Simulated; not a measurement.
# WO2 (2H monolayer): converging the G0W0 gap

Wanted: a G0W0 gap for WO2 (2H monolayer) that is converged in bands and cutoff, or an estimate of the limit.

Program: an electronic-structure code. Level of theory: G0W0 on PBEsol, plane waves, PAW; PAW set soft_1. Results are calculated unless marked as measured.

This is a report of a sequence of runs, with most program output left out.

**1. Set-up**

The cell holds 3 atoms: 1 W and 2 O. Cell: a = 2.808 Å, b = 2.808 Å, c = 28.100 Å, α = 90.0°, β = 90.0°, γ = 120.0°. Vacuum lies along c.

The structure was relaxed with PBEsol. The runs that relaxed it are not among those shown. Spin-orbit coupling is left out unless a step names it. The Coulomb interaction is cut off across the vacuum.

**2. 61 empty bands, screening to 27 eV**

G0W0 replaces the xc potential by the self-energy, built once from these orbitals. Only a window of levels is corrected, while the sums run over the empty bands that the input names. This step takes PAW set soft_1 files.

input.yaml

```yaml
crystal:
  lattice:
    - [2.8079840141, 0.0, 0.0]
    - [-1.4039920071, 2.4317854897, 0.0]
    - [0.0, 0.0, 28.1]
  atoms:
    - { symbol: W, position: [0.3333333333, 0.6666666667, 0.5] }
    - { symbol: O, position: [0.6666666667, 0.3333333333, 0.543690874] }
    - { symbol: O, position: [0.6666666667, 0.3333333333, 0.456309126] }
  periodic: [true, true, false]
kpoints:
  mp_grid: { grid: [6, 6, 1] }
hamiltonian:
  xc: pbesol
  pseudopotentials: { kind: paw, paw: { folder: soft_1 }, xc_functional: pbe }
scf:
  occupations: { method: fixed }
gw:
  n_empty_bands: 61
  ecut_chi: 27.0
  qp_bands: [v2, c2]
  qp_kpoints: band_edges
  screening: { model: contour_deformation }
```

Run with:

```console
dft run input.yaml --threads 4 --pin off --max-ram 17510MiB --backend cpu --events-out ev --progress --plain --runs-dir out
```

Run time: 16 s. Hardware: 4 threads of Arm Neoverse N1, shared host; peak memory 0.54 GiB.

Numbers from this step:

```
bands summed                                 : 74
plane waves in the screening matrix          : 53
q-points in the mesh                         : 36
G0W0 gap on the mesh                         : 2.751 eV
k of the valence top                         : 0, 0, 0
k of the conduction bottom                   : 0.3333, 0.3333, 0
starting gap on the mesh                     : 1.434 eV
Z at the valence top                         : 0.7602
Z at the conduction bottom                   : 0.7620
least direct G0W0 gap on the computed points : 3.162 eV
```

The gap on the mesh goes from 1.43 eV to 2.75 eV, a correction of +1.32 eV. Between the two edge states, bare exchange in place of the xc potential would open the gap by 6.03 eV, and correlation takes back 4.71 eV.

**3. 172 empty bands, screening to 54 eV**

Another rung: the empty bands reach about as high as the screening cutoff, so the two stay in balance.

input.yaml, as its differences from that of step 2:

```diff
@@ -18,4 +18,4 @@
 gw:
-  n_empty_bands: 61
-  ecut_chi: 27.0
+  n_empty_bands: 172
+  ecut_chi: 54.0
   qp_bands: [v2, c2]
```

The job ended after 54 s (4 threads; peak memory 1.1 GiB; 3.1 min of CPU time).

This step gave:

| Quantity | Value |
| --- | --- |
| bands summed | 185 |
| plane waves in the screening matrix | 183 |
| q-points in the mesh | 36 |
| G0W0 gap on the mesh | 2.562 eV |
| k of the valence top | 0, 0, 0 |
| k of the conduction bottom | 0.3333, 0.3333, 0 |
| starting gap on the mesh | 1.434 eV |
| Z at the valence top | 0.7501 |
| Z at the conduction bottom | 0.7556 |
| least direct G0W0 gap on the computed points | 3.162 eV |

Against the run with 6×6×1 mesh, 61 empty bands, screening to 27 eV, PAW set soft_1 files, the gap moves by −0.19 eV.

**4. 372 empty bands, screening to 90 eV**

input.yaml, as its differences from that of step 3:

```diff
@@ -17,5 +17,6 @@
   occupations: { method: fixed }
+  convergence: { dr2_threshold: 1.0e-10 }
 gw:
-  n_empty_bands: 172
-  ecut_chi: 54.0
+  n_empty_bands: 372
+  ecut_chi: 90.0
   qp_bands: [v2, c2]
```

Elapsed: 3.5 min, on 4 threads; peak memory 2.5 GiB.

Numbers from this step:

* bands summed: 385
* plane waves in the screening matrix: 367
* G0W0 gap on the mesh: 2.537 eV
* k of the valence top: 0, 0, 0
* k of the conduction bottom: 0.3333, 0.3333, 0
* starting gap on the mesh: 1.434 eV
* least direct G0W0 gap on the computed points: 3.174 eV

Against the run with 6×6×1 mesh, 172 empty bands, screening to 54 eV, PAW set soft_1 files, the gap moves by −0.02 eV.

**5. 683 empty bands, screening to 135 eV**

input.yaml, as its differences from that of step 4:

```diff
@@ -17,6 +17,5 @@
   occupations: { method: fixed }
-  convergence: { dr2_threshold: 1.0e-10 }
 gw:
-  n_empty_bands: 372
-  ecut_chi: 90.0
+  n_empty_bands: 683
+  ecut_chi: 135.0
   qp_bands: [v2, c2]
```

Elapsed: 14 min, on 4 threads; peak memory 5.7 GiB.

This step gave:

```
bands summed                                 : 696
plane waves in the screening matrix          : 707
G0W0 gap on the mesh                         : 2.559 eV
k of the valence top                         : 0, 0, 0
k of the conduction bottom                   : 0.3333, 0.3333, 0
starting gap on the mesh                     : 1.434 eV
least direct G0W0 gap on the computed points : 3.185 eV
```

Against the run with 6×6×1 mesh, 372 empty bands, screening to 90 eV, PAW set soft_1 files, the gap moves by +0.02 eV.

**6. Changing the k mesh: 3×3×1 mesh, 172 empty bands, screening to 54 eV, PAW set soft_1 files**

Only the mesh changes. It samples the long-range screening, which converges on its own terms. Bands and cutoff differ from the step before, so it is read against an earlier run that matches them.

input.yaml, as its differences from that of step 5:

```diff
@@ -11,3 +11,3 @@
 kpoints:
-  mp_grid: { grid: [6, 6, 1] }
+  mp_grid: { grid: [3, 3, 1] }
 hamiltonian:
@@ -18,4 +18,4 @@
 gw:
-  n_empty_bands: 683
-  ecut_chi: 135.0
+  n_empty_bands: 172
+  ecut_chi: 54.0
   qp_bands: [v2, c2]
```

The job ended after 15 s (4 threads; peak memory 0.85 GiB).

Numbers from this step:

```yaml
bands_summed: 185
plane_waves_in_the_screening_matrix: 183
g0w0_gap_on_the_mesh: 2.290 eV
k_of_the_valence_top: 0, 0, 0
k_of_the_conduction_bottom: 0.3333, 0.3333, 0
starting_gap_on_the_mesh: 1.428 eV
least_direct_g0w0_gap_on_the_computed_points: 2.866 eV
```

Against the run with 6×6×1 mesh, 172 empty bands, screening to 54 eV, PAW set soft_1 files, the gap moves by −0.27 eV.

**7. Changing the k mesh: 9×9×1 mesh, 172 empty bands, screening to 54 eV, PAW set soft_1 files**

input.yaml, as its differences from that of step 6:

```diff
@@ -11,3 +11,3 @@
 kpoints:
-  mp_grid: { grid: [3, 3, 1] }
+  mp_grid: { grid: [9, 9, 1] }
 hamiltonian:
```

The job ended after 2.6 min (4 threads; peak memory 1.1 GiB).

This step gave:

| Quantity | Value |
| --- | --- |
| bands summed | 185 |
| plane waves in the screening matrix | 183 |
| G0W0 gap on the mesh | 2.570 eV |
| k of the valence top | 0, 0, 0 |
| k of the conduction bottom | 0.3333, 0.3333, 0 |
| starting gap on the mesh | 1.434 eV |
| least direct G0W0 gap on the computed points | 3.173 eV |

Against the run with 3×3×1 mesh, 172 empty bands, screening to 54 eV, PAW set soft_1 files, the gap moves by +0.28 eV.

**8. The runs together**

Times are wall times on 4 threads of Arm Neoverse N1, shared host, good to a factor of about two.

| mesh | files | frequency | bands summed | cutoff (eV) | start (eV) | G0W0 (eV) | time | host memory (GiB) |
| --- | --- | --- | --- | --- | --- | --- | --- | --- |
| 6×6×1 | PAW set soft_1 | contour deformation | 74 | 27 | 1.434 | 2.751 | 16 s | 0.54 |
| 6×6×1 | PAW set soft_1 | contour deformation | 185 | 54 | 1.434 | 2.562 | 54 s | 1.1 |
| 6×6×1 | PAW set soft_1 | contour deformation | 385 | 90 | 1.434 | 2.537 | 3.5 min | 2.5 |
| 6×6×1 | PAW set soft_1 | contour deformation | 696 | 135 | 1.434 | 2.559 | 14 min | 5.7 |
| 3×3×1 | PAW set soft_1 | contour deformation | 185 | 54 | 1.428 | 2.290 | 15 s | 0.85 |
| 9×9×1 | PAW set soft_1 | contour deformation | 185 | 54 | 1.434 | 2.570 | 2.6 min | 1.1 |

The parts of the quasiparticle energy at the two band edges (eV; QP = start + Σx + Σc − Vxc):

| run | edge | start | Σx | Σc | Vxc | Z | QP |
| --- | --- | --- | --- | --- | --- | --- | --- |
| 74 bands | valence top | -6.32 | -21.96 | 1.71 | -20.43 | 0.76 | -6.13 |
| 74 bands | conduction bottom | -4.88 | -17.37 | -2.99 | -21.87 | 0.76 | -3.38 |
| 185 bands | valence top | -6.32 | -21.96 | 1.55 | -20.43 | 0.75 | -6.29 |
| 185 bands | conduction bottom | -4.88 | -17.37 | -3.35 | -21.87 | 0.76 | -3.73 |
| 385 bands | valence top | -6.32 | -21.96 | 1.34 | -20.43 | 0.74 | -6.51 |
| 385 bands | conduction bottom | -4.88 | -17.37 | -3.59 | -21.87 | 0.75 | -3.97 |
| 696 bands | valence top | -6.32 | -21.96 | 1.15 | -20.43 | 0.74 | -6.69 |
| 696 bands | conduction bottom | -4.88 | -17.37 | -3.75 | -21.87 | 0.75 | -4.13 |

**9. Outcome**

* 74 bands, 27 eV: 2.751 eV
* 185 bands, 54 eV: 2.562 eV
* 385 bands, 90 eV: 2.537 eV
* 696 bands, 135 eV: 2.559 eV
* mesh and start: 6×6×1, PBEsol

**Reading.** From 74 to 696 bands the gap moves by −0.19 eV while the time grows 54-fold. Σc changes by −0.56 eV at the valence top and −0.76 eV at the conduction bottom, so the levels themselves move more than the gap between them. The gap turns back along the series, so no limit is drawn from it. On the 3×3×1 mesh in place of 6×6×1 the gap differs by −0.27 eV, of which −0.01 eV is already in the start. On the 9×9×1 mesh in place of 6×6×1 the gap differs by +0.01 eV, of which +0.0003 eV is already in the start. The mesh in the plane is coarse for a sheet; gap and any exciton binding can still move on denser ones. The many-body steps are scalar-relativistic: spin-orbit coupling is not in them.

[Paths, hosts, dates, memory and timing lines, banners, echoed tables and standing remarks are left out of the program output.]

[Logs are printed without paths, hosts, clocks, repeated set-up lines and the standing remarks that a program may print on its own settings, such as how far it seeks lower states.]

[Runs of the session that timed out or met a known fault of the program may be left out.]

[Cells called generated may have been cut or substituted from an entry of the Crystallography Open Database or the Materials Project.]

[Hosts, paths, dates, database ids (printed as entryN), source tags and the programs' standing remarks are cut or masked in the printed files.]
